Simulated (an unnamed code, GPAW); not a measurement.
# Work function of 1T-SbSBr monolayer at several levels, part 2 of 3

Wanted: work functions and dipole of 1T-SbSBr monolayer. Where a layer proves gapped, the work function hangs on where the smearing puts the Fermi level, and the band edges take its place.

GPAW 26.7.0 and the unnamed code; unnamed-code plane waves; layer without images along its normal, relaxation of atoms and in-plane cell (the session's first sound run).

So far. Step 2 (Relaxing the atoms): The relaxation lowered the energy of the cell by 0.330 eV.

## (3) The slab's potential

The work function is the vacuum plateau of the electrostatic potential less the Fermi level; a dipole layer lets the two faces have plateaus of their own.

This step: GPAW, PAW setups; slab in vacuum (GPAW 26.7.0).

The cell differs from the one that the last finished run ended in (c 29.404 → 17.315 Å).

Contents of run.py:

```python
import json
import numpy as np
from ase import Atoms
from gpaw import GPAW, PW

slab = Atoms(
    ['Br', 'Sb', 'S'],
    positions=[
        [1.99543, 1.15206, 7.00000],
        [0.00000, -0.00000, 8.93477],
        [-0.00000, 2.30413, 10.31505]],
    cell=[[3.99087, -0.0, -0.0], [-1.99543, 3.45619, -0.0], [-0.0, -0.0, 17.315]],
    pbc=[True, True, False])

slab.calc = GPAW(mode=PW(400), xc='PBE', kpts={'size': (9, 9, 1), 'gamma': True},
                 occupations={'name': 'fermi-dirac', 'width': 0.05}, nbands='160%',
                 convergence={'density': 1e-05}, maxiter=200,
                 poissonsolver={'dipolelayer': 'xy'},
                 symmetry={'tolerance': 1e-3}, txt='slab.txt')
result = {}
energy = slab.get_potential_energy()
fermi = slab.calc.get_fermi_level()
v = slab.calc.get_electrostatic_potential().mean((0, 1)) - fermi
n = slab.calc.get_pseudo_density().mean((0, 1))
L = slab.cell[2, 2]
z = np.arange(len(v)) * L / len(v)
low, high = slab.positions[:, 2].min(), slab.positions[:, 2].max()
below, above = np.interp([low - 4.8, high + 4.8], z, v)
slopes = [np.interp(x, z, np.gradient(v, z)) for x in (low - 4.8, high + 4.8)]
eps = np.array([[slab.calc.get_eigenvalues(k, s) for k in range(len(slab.calc.get_ibz_k_points()))]
                for s in range(slab.calc.get_number_of_spins())]) - fermi
top, bottom = eps[eps < 0].max(), eps[eps > 0].min()
dipole = slab.get_dipole_moment()[2]
print(f'energy {energy:.4f} eV, Fermi level {fermi:.4f} eV, dipole {dipole:.5f} e A')
print(f'potential 4.8 A off the faces, from the Fermi level: lower {below:.4f} eV, upper {above:.4f} eV')
print(f'slope of the potential there: lower {slopes[0]:.5f}, upper {slopes[1]:.5f} eV/A')
print(f'nearest levels on the mesh: {top:.4f} and {bottom:.4f} eV')
print('magnetic moment', round(slab.get_magnetic_moment(), 3))
result.update(energy=energy, fermi=fermi, dipole=dipole, below=below, above=above, slopes=slopes, edges=[top, bottom],
              z=z.tolist(), v=v.tolist(), n=n.tolist(), positions=slab.positions.tolist(),
              forces=slab.get_forces(apply_constraint=False).tolist(), moments=slab.get_magnetic_moments().tolist())
json.dump(result, open('result.json', 'w'))
```

Run with:

```sh
$ OMP_NUM_THREADS=1 OPENBLAS_NUM_THREADS=1 python run.py
```

Output:

```text
energy -11.1772 eV, Fermi level -2.0003 eV, dipole 0.00852 e A
potential 4.8 A off the faces, from the Fermi level: lower 5.5318 eV, upper 5.4209 eV
slope of the potential there: lower -0.00008, upper 0.00010 eV/A
nearest levels on the mesh: -0.7314 and 0.6316 eV
magnetic moment 0.0
```

Numbers from this step:

```
dipole along the normal                    : 0.008524 e·Å
levels nearest the Fermi level on the mesh : -0.7314, 0.6316 eV from the Fermi level
upper work function                        : 5.421 eV
lower work function                        : 5.532 eV
upper ionisation energy                    : 6.152 eV
```

The electrostatic potential energy of an electron (without an applied field's), less the Fermi level, planar mean by z:

```tsv
z (Å)	electrostatic potential energy of an electron (without an applied field's), less the Fermi level, planar mean (eV)
0.0	5.48
0.5	5.53
1.0	5.53
1.5	5.53
2.0	5.53
2.5	5.53
3.0	5.53
3.5	5.53
4.0	5.53
4.5	5.52
5.0	5.46
5.5	5.20
6.0	3.86
6.5	-1.90
7.0	-10.00
7.5	-3.41
8.0	-0.944
8.5	-8.35
9.0	-15.0
9.5	-7.35
10.0	-8.09
10.5	-8.68
11.0	1.39
11.5	4.55
12.0	5.24
12.5	5.38
13.0	5.41
13.5	5.42
14.0	5.42
14.5	5.42
15.0	5.42
15.5	5.42
16.0	5.42
16.5	5.42
17.0	5.43
```

Table of pseudo valence density, planar mean by z:

```tsv
z (Å)	pseudo valence density, planar mean (e/Å³)
0.00	0
0.43	0
0.87	0
1.30	0
1.95	0
2.38	1.1e-6
2.81	3.9e-6
3.25	1.5e-5
3.68	5.7e-5
4.11	2.2e-4
4.55	8.8e-4
4.98	0.00351
5.63	0.0286
6.06	0.108
6.49	0.266
6.93	0.279
7.36	0.315
7.79	0.240
8.22	0.251
8.87	1.13
9.31	0.631
9.74	0.368
10.17	0.307
10.61	0.281
11.04	0.161
11.47	0.0500
12.12	0.00667
12.55	0.00174
12.99	4.6e-4
13.42	1.3e-4
13.85	3.4e-5
14.28	9.8e-6
14.72	3.1e-6
15.15	1.2e-6
15.80	0
16.23	0
16.67	0
17.10	0
```

The layer is gapped, so the Fermi level lies somewhere inside the gap, set by smearing and numerics, and these work functions are no property of the material; the band edges below the vacuum level are. The potential is flat to 9.8e-5 eV/Å where it is read, so the vacuum is wide enough. The geometry is the other program's minimum; here the largest force on a free atom is 0.016 eV/Å.

## (4) Self-consistent run: xc = "revPBE"

The same geometry under revPBE, to see how far the functional moves the levels against the vacuum.

run.py: that of step 3 with these lines changed.

```diff
@@ -14,3 +14,3 @@
 
-slab.calc = GPAW(mode=PW(400), xc='PBE', kpts={'size': (9, 9, 1), 'gamma': True},
+slab.calc = GPAW(mode=PW(400), xc='revPBE', kpts={'size': (9, 9, 1), 'gamma': True},
                  occupations={'name': 'fermi-dirac', 'width': 0.05}, nbands='160%',
```

Output:

```text
energy -10.4315 eV, Fermi level -1.8883 eV, dipole 0.00848 e A
potential 4.8 A off the faces, from the Fermi level: lower 5.4157 eV, upper 5.3054 eV
slope of the potential there: lower -0.00008, upper 0.00010 eV/A
nearest levels on the mesh: -0.7592 and 0.6586 eV
magnetic moment 0.0
```

This step gave:

```
dipole along the normal                    : 0.008477 e·Å
levels nearest the Fermi level on the mesh : -0.7592, 0.6586 eV from the Fermi level
upper work function                        : 5.305 eV
lower work function                        : 5.416 eV
upper ionisation energy                    : 6.065 eV
```

The electrostatic potential energy of an electron (without an applied field's), less the Fermi level, planar mean by z:

```tsv
z (Å)	electrostatic potential energy of an electron (without an applied field's), less the Fermi level, planar mean (eV)
0	5.36
1	5.42
2	5.42
3	5.42
4	5.41
5	5.35
6	3.75
7	-10.1
8	-1.05
9	-15.1
10	-8.19
11	1.29
12	5.12
13	5.30
14	5.30
15	5.31
16	5.31
17	5.32
```

The pseudo valence density, planar mean by z:

z (Å), pseudo valence density, planar mean (e/Å³) and a bar from the least value:
```
     0.00       0.00 
     0.65       0.00 
     1.08       0.00 
     1.73       0.00 
     2.38       0.00 
     3.03       0.00 
     3.46       0.00 
     4.11       0.00 
     4.76       0.00 
     5.41       0.01 
     5.84       0.06 ##
     6.49       0.27 #######
     7.14       0.29 ########
     7.58       0.29 ########
     8.22       0.25 #######
     8.87       1.13 ##############################
     9.52       0.41 ###########
     9.96       0.36 #########
    10.61       0.28 #######
    11.25       0.09 ##
    11.69       0.03 #
    12.34       0.00 
    12.99       0.00 
    13.64       0.00 
    14.07       0.00 
    14.72       0.00 
    15.37       0.00 
    16.02       0.00 
    16.45       0.00 
    17.10       0.00
```

Force by atom:

```tsv
atom	x (eV/Å)	y (eV/Å)	z (eV/Å)	size
Br1	0.000	0.000	-0.102	0.102
Sb2	0.000	0.000	0.010	0.010
S3	0.000	0.000	0.092	0.092
```

The highest filled level lies 0.759 eV under the Fermi level, so the ionisation energy from the upper face is 5.305 + 0.759 = 6.065 eV, against 6.152 eV in the base run.

## (5) OptPBE vdW: xc = "optPBE-vdW"

The same geometry under optPBE-vdW, to see how far the functional moves the levels against the vacuum (the van der Waals functionals take revPBE setups).

run.py: that of step 4 with these lines changed.

```diff
@@ -14,3 +14,3 @@
 
-slab.calc = GPAW(mode=PW(400), xc='revPBE', kpts={'size': (9, 9, 1), 'gamma': True},
+slab.calc = GPAW(mode=PW(400), xc='optPBE-vdW', kpts={'size': (9, 9, 1), 'gamma': True},
                  occupations={'name': 'fermi-dirac', 'width': 0.05}, nbands='160%',
```

Output:

```text
energy -43.9191 eV, Fermi level -2.1382 eV, dipole 0.00865 e A
potential 4.8 A off the faces, from the Fermi level: lower 5.7314 eV, upper 5.6187 eV
slope of the potential there: lower -0.00009, upper 0.00012 eV/A
nearest levels on the mesh: -0.7613 and 0.6606 eV
magnetic moment 0.0
```

Numbers from this step:

| Item | Value |
| --- | --- |
| dipole along the normal | 0.008655 e·Å |
| levels nearest the Fermi level on the mesh | -0.7613, 0.6606 eV from the Fermi level |
| upper work function | 5.619 eV |
| lower work function | 5.731 eV |
| upper ionisation energy | 6.380 eV |

Electrostatic potential energy of an electron (without an applied field's), less the Fermi level, planar mean against z:

```tsv
z (Å)	electrostatic potential energy of an electron (without an applied field's), less the Fermi level, planar mean (eV)
0.0	5.68
0.5	5.73
1.0	5.73
1.5	5.73
2.0	5.73
2.5	5.73
3.0	5.73
3.5	5.73
4.0	5.73
4.5	5.71
5.0	5.65
5.5	5.36
6.0	3.98
6.5	-1.81
7.0	-9.95
7.5	-3.40
8.0	-0.984
8.5	-8.41
9.0	-15.1
9.5	-7.37
10.0	-8.08
10.5	-8.64
11.0	1.48
11.5	4.68
12.0	5.41
12.5	5.57
13.0	5.61
13.5	5.62
14.0	5.62
14.5	5.62
15.0	5.62
15.5	5.62
16.0	5.62
16.5	5.62
17.0	5.63
```

The highest filled level lies 0.761 eV under the Fermi level, so the ionisation energy from the upper face is 5.619 + 0.761 = 6.380 eV, against 6.152 eV in the base run.

## (6) Self-consistent run: xc = "LDA"

The same geometry under LDA, to see how far the functional moves the levels against the vacuum.

run.py: that of step 5 with these lines changed.

```diff
@@ -14,3 +14,3 @@
 
-slab.calc = GPAW(mode=PW(400), xc='optPBE-vdW', kpts={'size': (9, 9, 1), 'gamma': True},
+slab.calc = GPAW(mode=PW(400), xc='LDA', kpts={'size': (9, 9, 1), 'gamma': True},
                  occupations={'name': 'fermi-dirac', 'width': 0.05}, nbands='160%',
```

Output:

```text
energy -12.7114 eV, Fermi level -2.3110 eV, dipole 0.01046 e A
potential 4.8 A off the faces, from the Fermi level: lower 5.8364 eV, upper 5.7000 eV
slope of the potential there: lower -0.00008, upper 0.00009 eV/A
nearest levels on the mesh: -0.6721 and 0.5734 eV
magnetic moment 0.0
```

This step gave:

```
dipole along the normal                    : 0.01046 e·Å
levels nearest the Fermi level on the mesh : -0.6721, 0.5734 eV from the Fermi level
upper work function                        : 5.700 eV
lower work function                        : 5.836 eV
upper ionisation energy                    : 6.372 eV
```

The highest filled level lies 0.672 eV under the Fermi level, so the ionisation energy from the upper face is 5.700 + 0.672 = 6.372 eV, against 6.152 eV in the base run.

## (7) Real-space grid: mode = "fd"

A real-space grid is a second complete basis, so it checks the plane-wave result.

run.py: that of step 6 with these lines changed.

```diff
@@ -3,3 +3,3 @@
 from ase import Atoms
-from gpaw import GPAW, PW
+from gpaw import GPAW
 
@@ -14,3 +14,3 @@
 
-slab.calc = GPAW(mode=PW(400), xc='LDA', kpts={'size': (9, 9, 1), 'gamma': True},
+slab.calc = GPAW(mode='fd', h=0.18, xc='PBE', kpts={'size': (9, 9, 1), 'gamma': True},
                  occupations={'name': 'fermi-dirac', 'width': 0.05}, nbands='160%',
```

Output:

```text
energy -11.3071 eV, Fermi level -5.4755 eV, dipole 0.00865 e A
potential 4.8 A off the faces, from the Fermi level: lower 5.5317 eV, upper 5.4192 eV
slope of the potential there: lower -0.00003, upper 0.00005 eV/A
nearest levels on the mesh: -0.7302 and 0.6303 eV
magnetic moment 0.0
```

Numbers from this step:

| Property | Result |
| --- | --- |
| dipole along the normal | 0.008654 e·Å |
| levels nearest the Fermi level on the mesh | -0.7302, 0.6303 eV from the Fermi level |
| upper work function | 5.419 eV |
| lower work function | 5.532 eV |
| upper ionisation energy | 6.149 eV |

The highest filled level lies 0.730 eV under the Fermi level, so the ionisation energy from the upper face is 5.419 + 0.730 = 6.149 eV, against 6.152 eV in the base run.

## (8) Atomic orbitals: mode = "lcao"

Atom-centred orbitals end a few angstrom from the surface, which tests how much the density's tail matters.

run.py: that of step 7 with these lines changed.

```diff
@@ -14,4 +14,4 @@
 
-slab.calc = GPAW(mode='fd', h=0.18, xc='PBE', kpts={'size': (9, 9, 1), 'gamma': True},
-                 occupations={'name': 'fermi-dirac', 'width': 0.05}, nbands='160%',
+slab.calc = GPAW(mode='lcao', basis='dzp', h=0.18, xc='PBE', kpts={'size': (9, 9, 1), 'gamma': True},
+                 occupations={'name': 'fermi-dirac', 'width': 0.05}, nbands='120%',
                  convergence={'density': 1e-05}, maxiter=200,
```

Output:

```text
energy -10.2833 eV, Fermi level -5.2791 eV, dipole 0.00062 e A
potential 4.8 A off the faces, from the Fermi level: lower 5.2826 eV, upper 5.2756 eV
slope of the potential there: lower -0.00000, upper -0.00000 eV/A
nearest levels on the mesh: -0.7459 and 0.6458 eV
magnetic moment 0.0
```

This step gave:

```
dipole along the normal                    : 6.15e-4 e·Å
levels nearest the Fermi level on the mesh : -0.7459, 0.6458 eV from the Fermi level
upper work function                        : 5.276 eV
lower work function                        : 5.283 eV
upper ionisation energy                    : 6.021 eV
```

The highest filled level lies 0.746 eV under the Fermi level, so the ionisation energy from the upper face is 5.276 + 0.746 = 6.021 eV, against 6.152 eV in the base run.

## (9) All levels side by side

The series side by side:

```tsv
no.	run	upper ionisation energy (eV)
1	pw	6.152
2	revPBE	6.065
3	optPBE vdW	6.380
4	LDA	6.372
5	fd	6.149
6	lcao	6.021
```

[end of part 2 of 3]

[Logs are printed without paths, hosts, clocks, repeated set-up lines and the standing remarks that a program may print on its own settings, such as how far it seeks lower states.]

[Hosts, paths, dates, database ids (printed as entryN), source tags and the programs' standing remarks are cut or masked in the printed files.]
